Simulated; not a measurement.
**AlTc2 (I4/mmm): coupling and resistivity against added charge**

Aim: follow the density of states, λ and the resistivity of AlTc2 (I4/mmm) as electrons are added or removed on a uniform background. The first relaxation steps of the session are not shown, so no cell shown is the starting entry, unless a step says so.

Method: DFT PBEsol, scalar-relativistic, plane waves, PAW; PAW set dft+soft_1.

### Step 1. The cell after earlier relaxation steps

Symmetry: I4/mmm, No. 139, tetragonal system. The conventional cell has a = 2.955 Å, b = 2.955 Å, c = 9.461 Å, α = 90.00°, β = 90.00°, γ = 90.00°. Nearest to Al lie 8 Tc at 2.63 Å. Nearest to Tc lie 4 Tc at 2.58 Å and 4 Al at 2.63 Å. Farther neighbours are not listed.

### Step 2. Tight relaxation

Phonons are second derivatives about the minimum, so the remaining forces must be small: the thresholds are tightened. Earlier relaxation steps are not shown.

input.yaml

```yaml
crystal:
  lattice:
    - [-1.4773793345, 1.4773793345, 4.7306475294]
    - [1.4773793345, -1.4773793345, 4.7306475294]
    - [1.4773793345, 1.4773793345, -4.7306475294]
  atoms:
    - { symbol: Al, position: [0.0, 0.0, 0.0] }
    - { symbol: Tc, position: [0.6696925955, 0.6696925955, 0.0] }
    - { symbol: Tc, position: [0.3303074045, 0.3303074045, 0.0] }
kpoints:
  mp_grid: { grid: [12, 12, 12] }
hamiltonian:
  xc: pbesol
  pseudopotentials: { kind: paw, paw: { Al: "soft_1/Al.paw" }, xc_functional: pbe }
scf:
  occupations: { method: methfessel_paxton, width: 0.2 }
output:
  forces: true
  stress: true
  eigenvalues: true
relax:
  adjacent_minimum: "off"
  f_tol: 0.001
  max_steps: 60
  cell: { stress_tol: 0.01 }
```

On the command line:

```bash
$ dft run input.yaml --threads 4 --pin off --max-ram 12288MiB --backend cpu --events-out ev --progress --plain --runs-dir out
```

Numbers of over 12 decimals in the logs are rounded to 6 here.

The log of the run:

```text
[the first part of the log is left out]
  E_paw        = -6896.271201  (= ΣΔE_a)
  E_vpaw       = -247.465486  (= ΣTr[D̂ρ^β])
  E_aug_tail   = -0.000025  (compensation charges beyond the density's cutoff)
  E_ewald      = -3489.361262
  E_core_change = 0.472828  (= ΣΔE_core)
  E_smearing   = -0.003821  (= −TS)
  E_closure    = -0.000000  (closes the sum)
  Σ components = -11201.122705   (vs F -11201.122705, Δ=0.00e0)
--- Forces (eV/Å), atoms counted from 1 ---
  atom   1  Al     0.00000000    -0.00000000     0.00000000
  atom   2  Tc    -0.00000000     0.00000000     0.00044189
  atom   3  Tc     0.00000000     0.00000000    -0.00044189
  max |Σ_I F_I| component: 6.07e-18 eV/Å
--- Stress (GPa, compression-positive) ---
        0.001184       0.000000      -0.000000
        0.000000       0.001184      -0.000000
       -0.000000      -0.000000       0.006836
  P = ⅓ Tr σ = 0.0031 GPa (0.031 kbar)
--- Band table (eV; the first three rows and the last of 163) ---
  k-point 0: bands = ["-48.1009", "-47.8208", "-20.4137", "-20.1848", "-20.1848", "-19.7479", "-19.6491", "-19.6491", "9.1645", "13.1141", "13.7677", "15.7543", "16.7271", "17.3446", "17.3446", "18.0242", "18.7104", "18.7104", "20.5689", "20.7688", "21.2016"]
  k-point 1: bands = ["-48.0879", "-47.8261", "-20.4180", "-20.2136", "-20.2093", "-19.7141", "-19.6872", "-19.6609", "9.4397", "13.3154", "13.9653", "15.7472", "16.4981", "17.2504", "17.2618", "17.3558", "18.8899", "18.9585", "20.4112", "20.9931", "21.6214"]
  k-point 2: bands = ["-48.0524", "-47.8406", "-20.4353", "-20.2916", "-20.2428", "-19.7840", "-19.6931", "-19.6557", "10.1938", "13.8925", "14.5076", "15.4973", "16.0504", "16.8562", "16.9229", "17.0490", "18.4893", "19.4458", "19.8073", "22.0684", "22.6182"]
  k-point 162: bands = ["-48.0960", "-47.8260", "-20.3378", "-20.1903", "-20.1903", "-19.8289", "-19.6430", "-19.6430", "10.4218", "12.0971", "13.5505", "13.8397", "16.7767", "16.7767", "17.2655", "18.0906", "19.8582", "19.8582", "20.4240", "20.6473", "24.5000"]
--- Relaxed structure (3 steps of the walk, 3 accepted, 1 SCFs on fresh bases) ---
  F+E_penalty+E_count = -11201.12270544 eV   max|allowed force component| = 4.419e-4 eV/Å   (the final SCF, on the basis selected at the relaxed cell)
  cell:  # Å, volume = 41.2916 Å³
    - [-1.476580, 1.476580, 4.734648]
    - [1.476580, -1.476580, 4.734648]
    - [1.476580, 1.476580, -4.734648]
  atoms:
    - { symbol: Al, position: [0, 0, 0] }
    - { symbol: Tc, position: [0.669570, 0.669570, 0] }
    - { symbol: Tc, position: [0.330430, 0.330430, 0] }
```

Run time: 5 s. Hardware: 4 threads of Intel Xeon 6975P-C (Granite Rapids), shared host; peak memory 0.54 GiB.

The steps of the relaxation:

```csv
step,energy less that of the first step (eV),largest force component (eV/Å),pressure (GPa),volume (Å³)
1,0.0000,0.0384,0.00,41.30
2,0.0000,0.0308,-0.05,41.29
3,-0.0001,0.0005,0.00,41.29
4,-0.0001,0.0004,0.00,41.29
```

The log counts 1 steps on a newly chosen plane-wave basis, not all of them marked here; energy and pressure can jump at such steps.

```csv
"conventional cell, symmetrised",before,after,change
a (Å),2.955,2.953,-0.1 %
b (Å),2.955,2.953,-0.1 %
c (Å),9.461,9.469,+0.1 %
volume (Å³/atom),13.77,13.76,-0.0 %
```

Final coordinates:

```cif
data_structure
_symmetry_space_group_name_H-M 'P 1'
_symmetry_Int_Tables_number 1
_cell_length_a 5.1747
_cell_length_b 5.1747
_cell_length_c 5.1747
_cell_angle_alpha 146.841
_cell_angle_beta 146.841
_cell_angle_gamma 47.599
_cell_volume 41.29
loop_
_atom_site_label
_atom_site_type_symbol
_atom_site_fract_x
_atom_site_fract_y
_atom_site_fract_z
_atom_site_occupancy
Al1 Al 0.00000 0.00000 0.00000 1
Tc2 Tc 0.66957 0.66957 0.00000 1
Tc3 Tc 0.33043 0.33043 0.00000 1
```

This step gave:

* pressure: 0.003068 GPa
* volume per atom: 13.76 Å³/atom
* metallic on mesh: yes
* gap on the k-mesh: 0 eV

The largest force is now 4.4e-4 eV/Å and the largest stress component 0.0068 GPa, small enough for phonons.

### Step 3. Electron–phonon run: q 3×3×3, k 12×12×12, scattering 16×16×16

Phonons, couplings and the Boltzmann equation in one run.

input.yaml

```yaml
crystal:
  lattice:
    - [-1.4765798866, 1.4765798866, 4.734648214]
    - [1.4765798866, -1.4765798866, 4.734648214]
    - [1.4765798866, 1.4765798866, -4.734648214]
  atoms:
    - { symbol: Al, position: [0.0, 0.0, 0.0] }
    - { symbol: Tc, position: [0.6695703201, 0.6695703201, 0.0] }
    - { symbol: Tc, position: [0.3304296799, 0.3304296799, 0.0] }
kpoints:
  mp_grid: { grid: [12, 12, 12] }
hamiltonian:
  xc: pbesol
  pseudopotentials: { kind: paw, paw: { Al: "soft_1/Al.paw" }, xc_functional: pbe }
scf:
  occupations: { method: methfessel_paxton, width: 0.2 }
output:
  eigenvalues: true
phonons:
  method: dfpt
  qmesh: [3, 3, 3]
  temperatures: { t_max: 1000, t_step: 50 }
  qpath:
    path:
      - [[0.0, 0.0, 0.0], [0.0, 0.0, 0.5], [0.25, 0.25, 0.25], [0.0, 0.5, 0.0], [0.0, 0.0, 0.0], [0.5, 0.5, -0.5], [0.27431524, 0.72568476, -0.27431524]]
      - [[-0.27431524, 0.27431524, 0.27431524], [0.0, 0.0, 0.0]]
      - [[0.0, 0.0, 0.5], [-0.04863047, 0.04863047, 0.5]]
      - [[0.5, 0.5, -0.04863047], [0.5, 0.5, -0.5]]
    npoints: 10
  electrical_resistivity:
    mesh: [16, 16, 16]
    temperatures: [20.0, 50.0, 77.0, 100.0, 150.0, 200.0, 300.0, 400.0, 600.0, 800.0]
  masses: [{ species: Tc, mass: 97.907 }]
```

The log of the run:

```text
[...]
Crystal: 3 atoms, lattice volume = 41.292 Å³
Basis set: ecut = 500 eV, 1029 PW (Γ), exchange–correlation on 80×80×80 points (8 copies of the dense FFT grid, shifted against one another)
Bands: 21, of which v1, the nominal top of the filled ones, is band 17 counted from 1 (16 counted from 0)
Symmetry: 16 space group operations
k-points: 163 of 1728
[...]
SCF iter   1: F=—  HF=-11201.584898 eV  |F-HF|=—  |Δ(HF+E_count)|=         —  Δρ=5.06e-2  dr2=1.11e0  ethr=3.10e-3  ⟨swp⟩=4.9  Hψ=13288  notcnv=0
[...]
SCF iter   9: F=-11201.122705 eV  HF=-11201.122705 eV  |F-HF|=1.82e-12  |Δ(HF+E_count)|=  3.46e-11  S|Δr|=    0.00e0  Δρ=1.36e-7  dr2=5.05e-12  ethr=1.00e-12  ⟨swp⟩=4.8  Hψ=16681  notcnv=0
SCF 1 converged in 9 iterations: F = -11201.122705 eV  dr2 = 5.05e-12
[...]
phonons: the bands overlap, so this run is a metal and interpolates without the dipole-dipole term. If the crystal is really an insulator or semiconductor, its LO-TO splitting is missing
NSCF: frozen V_eff on 163 k-points
[...]
DFPT response loops at q = (0, 0, 0) (fractional): preconditioner auto → Kerker (q_TF=auto, 2.628 Å⁻¹) (partly filled bands, converged f_vac=0.000); β = 1.00, the filter's whole step (`scf.mixing.beta` (0.50) is not read by the response loops under this deck's `scf.mixing.preconditioner`; to damp them name `kerker` or `kerker_dos`, under which they read `scf.mixing.beta`, and type it under 1.00, their step now; both keys bind the ground state too); Broyden in place of MSR1
[...]
SCF iter   1: F=—  HF=-11201.584898 eV  |F-HF|=—  |Δ(HF+E_count)|=         —  Δρ=5.06e-2  dr2=1.11e0  ethr=3.10e-3  ⟨swp⟩=4.9  Hψ=13288  notcnv=0
[...]
SCF iter   9: F=-11201.122705 eV  HF=-11201.122705 eV  |F-HF|=5.46e-12  |Δ(HF+E_count)|=  3.46e-11  S|Δr|=    0.00e0  Δρ=1.36e-7  dr2=5.02e-12  ethr=1.00e-12  ⟨swp⟩=1.8  Hψ=9456  notcnv=0
SCF 2 converged in 9 iterations: F = -11201.122705 eV  dr2 = 5.02e-12
[...]
SCF converged after 9 iterations
Stability not checked: this state was not tested for a lower state beside it, because cold or Methfessel-Paxton smearing, or corrected tetrahedra, fill the levels in a way that the test cannot read (fill_not_monotonic; see scf.lower_state_search)
Free energy (F): -11201.122705 eV
[...]
Internal energy: -11201.118885 eV  (E = F + TS)
E sigma→0 (E₀):  -11201.121750 eV
Entropy (-TS):   -0.003821 eV (-1.274 meV/atom)
Fermi energy:    18.648841 eV
[...]
--- Band table (eV; the first three rows and the last of 163) ---
  k-point 0: bands = [... 13 lower, 17.3446, 17.3446, 18.0242, 18.7104, 18.7104, 20.5689, 20.7688, 21.2016]
  k-point 1: bands = [... 13 lower, 17.2504, 17.2618, 17.3558, 18.8899, 18.9585, 20.4112, 20.9931, 21.6214]
  k-point 2: bands = [... 13 lower, 16.8562, 16.9229, 17.0490, 18.4893, 19.4458, 19.8073, 22.0684, 22.6182]
  k-point 162: bands = [... 13 lower, 16.7767, 17.2655, 18.0906, 19.8582, 19.8582, 20.4240, 20.6473, 24.5000]
--- Phonons (Γ-DFPT): 4 representative perturbations + reference (Σ response iterations 16) ---
  ASR residual: 4.147e-5 → 0.000e0 eV/Å²; symmetrization residual: 4.508e-8 eV/Å²
  ASR residual per site (eV/Å²): 1.82e-5 4.15e-5 4.15e-5
  Γ frequencies (cm⁻¹): 0.00 0.00 0.00 272.29 272.29 293.35 300.42 300.42 345.89
--- Phonons (arbitrary-q DFPT): 6 irreducible q on the 3×3×3 mesh ---
  q = [0.0000, 0.0000, 0.0000] (star 1, of the zone-centre solve; hermiticity 4.98e-9, symmetrization 1.24e-14): -0.00 -0.00 0.00 272.29 272.29 293.35 300.42 300.42 345.89
  q = [0.0000, 0.0000, 0.3333] (star 4, 4 solved perturbations in 2892 linear systems a pass and spin channel, the states on 936 of 1728 k-point pairs; hermiticity 8.62e-9, symmetrization 1.64e-13): 167.51 181.60 195.41 223.74 260.72 269.15 331.08 333.27 335.20
  q = [0.0000, 0.3333, 0.0000] (star 8, 6 solved perturbations on 936 of 1728 k-point pairs; hermiticity 9.02e-9, symmetrization 2.59e-13): 132.03 160.56 170.39 239.81 245.57 252.74 289.01 343.90 356.13
[...]
sum rule: each row above includes the acoustic sum rule's correction from the zone centre's row sums; it moved no ω² by more than (0.43 cm⁻¹)²
  mesh force constants: q→R imaginary residual 1.16e-16; ASR residual 4.147e-5 → 0.000e0 eV/Å²; symmetrization residual 3.553e-15 eV/Å²
  interpolated dispersion: 94 rows × 9 modes
  density of states and harmonic sums: on the 24×24×30 q-mesh, interpolated from the force constants of a 3×3×3 supercell (no non-analytic term)
  largest difference from the sums on the solved wave vectors: F 2.41e-2 eV, S 3.37e-5 and C_V 9.56e-6 eV/K
  zero-point energy: 0.136752 eV/cell   skipped modes (ω ≤ 0): 3   left out of the sums: 1.93e-5 of the cell's modes: C_V's classical limit lies that fraction below 3 k_B per atom; for a crystal, a wire or a layer, F and S can be off by more, and a phonons.interpolated_qmesh denser along its periods is the remedy for the sampling
--- Electrical resistivity: potentials and phonons of a 3×3×3 supercell ---
  scattering by harmonic phonons alone, with no dipole-dipole term; scattering by other electrons, impurities, surfaces and spin disorder is left out, and so is spin–orbit coupling
  the resistivity is that of a variational response, whose dependence on the energy is improved iteratively
  at the Fermi level of each mesh (of a tensor a third of its trace):
           mesh   spin    states/(eV spin)  plasma energy (eV)         λ      λ_tr    ħω_log (meV)
       16×16×16                     0.8591              4.9190    0.3372    0.3159          22.531
          8×8×8                     0.8553              4.8392    0.3397    0.3222          22.719
          4×4×4                     0.8717              3.9770    0.3297    0.3344          22.570
  resistivity on the deck's mesh, µΩ·cm:
     T (K)       trace/3  mesh converged            xx            yy            zz    lowest order   relaxation time
     20.00     3.4950e-3              no     2.1168e-3     2.1168e-3     6.2514e-3       8.6859e-3         5.3899e-3
     50.00     3.0625e-1              no     2.1895e-1     2.1895e-1     4.8085e-1       5.1262e-1         3.1810e-1
     77.00      1.3100e0              no     9.7161e-1     9.7161e-1      1.9867e0        1.7245e0          1.3179e0
    100.00      2.5423e0              no      1.9217e0      1.9217e0      3.7833e0        3.0457e0          2.5581e0
    150.00      5.6103e0              no      4.3304e0      4.3304e0      8.1701e0        6.1691e0          5.6828e0
    200.00      8.7025e0              no      6.7743e0      6.7743e0      1.2559e1        9.2889e0          8.8472e0
    300.00      1.4572e1              no      1.1402e1      1.1402e1      2.0913e1        1.5278e1          1.4854e1
    400.00      2.0120e1              no      1.5751e1      1.5751e1      2.8858e1        2.1001e1          2.0527e1
    600.00      3.0624e1              no      2.3938e1      2.3938e1      4.3995e1        3.1942e1          3.1262e1
    800.00      4.0590e1              no      3.1661e1      3.1661e1      5.8447e1        4.2433e1          4.1447e1
  mean free path at 20 K (of a tensor a third of its trace): 72445 nm by what each carries, 38389 by the Fermi surface alone
  Hall coefficient in a weak field at 20 K (a third of the trace): 3.770e-10 m³/C (as a tensor it moves by 19.9 % between the two finest meshes); by each state's relaxation time: 4.058e-10 m³/C; by a constant relaxation time: 3.152e-10 m³/C
[...]
the resistivity times a path that all electrons share, by the Fermi surface of the deck's mesh alone (a third of the trace): 1.093e-15 Ω·m²
  not converged in the mesh (λ_tr; the resistivity at 20 K by 4.81 %; the resistivity at 50 K by 8.52 %; the resistivity at 77 K by 10.47 %; the resistivity at 100 K by 11.47 %; the resistivity at 150 K by 12.84 %; the resistivity at 200 K by 13.63 %; the resistivity at 300 K by 14.21 %; the resistivity at 400 K by 14.07 %; the resistivity at 600 K by 13.06 %; the resistivity at 800 K by 11.88 %): between neighbourin [...]
  vibrations of 27 cells: unjudged by the run; compare a larger repeat
  the changes of the potential over all sites missed a rigid shift's by 0.00 % (the site terms' by 0.01 %)
  at the force constants' own smearing the fine mesh and the k-points of their solves give squared frequencies that differ by 4.0 % of the larger at the most, at (0, 0, 0)
```

Elapsed: 13 min, on 4 threads; peak memory 4.5 GiB; 52 min of CPU time.

This step gave:

| Quantity | Value |
| --- | --- |
| zero point energy | 0.1368 eV/cell |
| share of imaginary modes in the plain interpolation between solved wavevectors | 0 |
| highest frequency, solved or plainly interpolated | 358.7 cm⁻¹ |
| Debye temperature (second moment) | 476 K |
| resistivity at 300 K | 14.57 μΩ cm, mean of the axes |
| coupling constant λ | 0.3372 |
| density of states at the Fermi level | 0.8591 states/eV a spin and cell |
| log mean phonon energy ħω_log | 22.53 meV |
| transport coupling constant λ_tr | 0.2928, 0.2928, 0.362 (xx, yy, zz) |
| Drude plasma energy | 5.203, 5.203, 4.295 eV (xx, yy, zz) |
| resistivity times mean free path | 10.03, 10.03, 12.73 × 10⁻¹⁶ Ω m² (xx, yy, zz) |
| second-moment phonon energy ħω₂ | 25.88 meV, from the broadened α²F curve |

Solved on the 3×3×3 mesh alone; all other wavevectors are interpolated. The phonon branches at the labelled points (cm⁻¹):

```
     point  branch 1  branch 2  branch 3  branch 4  branch 5  branch 6  branch 7  branch 8  branch 9
         Γ         0         0         0       272       272       293       300       300       346
   halfway       142       155       188       230       261       265       321       322       347
         X       190       212       216       230       234       263       319       339       349
   halfway       192       207       214       233       240       260       319       340       347
         P       197       197       215       231       252       252       319       344       344
   halfway       176       183       201       219       252       253       321       340       348
         N       140       152       202       216       243       276       282       355       356
   halfway       109       128       170       239       251       258       295       332       355
         Γ         0         0         0       272       272       293       300       300       346
   halfway        76        76        98       244       244       264       317       317       340
         M       121       121       152       214       214       227       327       327       330
   halfway       115       122       153       218       239       265       308       336       337
         S       130       143       206       209       246       281       283       353       355
jump to S0       130       143       206       209       246       281       283       353       355
   halfway       126       134       173       239       254       255       290       335       358
         Γ         0         0         0       272       272       293       300       300       346
 jump to X       190       212       216       230       234       263       319       339       349
   halfway       191       212       215       230       233       262       320       339       349
         R       194       210       214       230       231       260       322       338       348
 jump to G       194       210       214       230       231       260       322       338       348
   halfway       140       140       174       219       247       261       323       331       337
         M       121       121       152       214       214       227       327       327       330
```

The phonon branches as a text plot (rows in cm⁻¹; labels by their first letter):

```
    351 |******   ********************       ************
    336 |      ****** ***      **     *******     *    **********
    321 |    *** ********        *    *****        **  **  ******
    306 |****            **      *****     **        **
    291 |**                *  ***  **        **  ******
    276 |***   *           ***   *****      *****   ***
    262 | *********** *****   * ***  **    *     * *** **   ***
    247 |   *     * *************     *   * ****  **     ***** *
    232 |    ***   ***        *        *****    ***    ****   ***
    217 |       **************         *********       **  ******
    202 |       *** **********                **        ***
    187 |     ******* ***                    *  ***    * * *
    172 |    * **        *    ***               **        * *
    157 |     **          ****          *  **  *  **       * *
    142 |   * *            *****       * *     ****         * * *
    127 |    *                 **       *******              ****
    112 |  *                    **     *   ***     **
     97 |   *                         *
     82 |                        **   *             **
     67 |  *                     *   *
     52 | *                       *  *               *
     37 | *                        *
     22 |                          **
      7 |*                                            *
         Γ         X P      N       Γ   M    S|S     ΓR|G       M
```

The Eliashberg function α²F has structure finer than the step of the table below, so its rows give means over 2 meV, whole bins alone (the curve runs from 0.174 to 44.4 meV). Peaks (meV: height): α²F 19.0: 0.199, 24.9: 0.148, 27.3: 0.221, 29.4: 0.167, 31.8: 0.302, 42.6: 0.247; α²F tr 19.0: 0.222, 27.3: 0.202, 31.8: 0.286, 43.3: 0.307.

Eliashberg function α²F against phonon energy; means over each step:

```csv
phonon energy (meV),α²F,α²F tr
2,4.2e-5,1.1e-6
4,0.00111,2.4e-4
6,0.00324,0.00112
8,0.00666,0.00338
10,0.0143,0.00927
12,0.0365,0.0273
14,0.0755,0.0635
16,0.104,0.0997
18,0.156,0.167
20,0.192,0.202
22,0.168,0.171
24,0.124,0.126
26,0.115,0.0915
28,0.155,0.139
30,0.162,0.149
32,0.227,0.211
34,0.0719,0.0486
36,0.0422,0.0273
38,0.0520,0.0396
40,0.0796,0.0705
42,0.179,0.189
```

Resistivity, by row:

```csv
T (K),ρ_xx (μΩ cm),ρ_yy,ρ_zz,"ρ by Ziman's lowest order, mean","ρ by relaxation times, mean",within 2 % of the coarser mesh
20,0.002117,0.002117,0.006251,0.008686,0.00539,no
50,0.219,0.219,0.4809,0.5126,0.3181,no
77,0.9716,0.9716,1.987,1.725,1.318,no
100,1.922,1.922,3.783,3.046,2.558,no
150,4.33,4.33,8.17,6.169,5.683,no
200,6.774,6.774,12.56,9.289,8.847,no
300,11.4,11.4,20.91,15.28,14.85,no
400,15.75,15.75,28.86,21,20.53,no
600,23.94,23.94,44,31.94,31.26,no
800,31.66,31.66,58.45,42.43,41.45,no
```

(Continued in part 2 of 3.)

[Logs are printed without paths, hosts, clocks, repeated set-up lines and the standing remarks that a program may print on its own settings, such as how far it seeks lower states.]

[Hosts, paths, dates, database ids (printed as entryN), source tags and the programs' standing remarks are cut or masked in the printed files.]
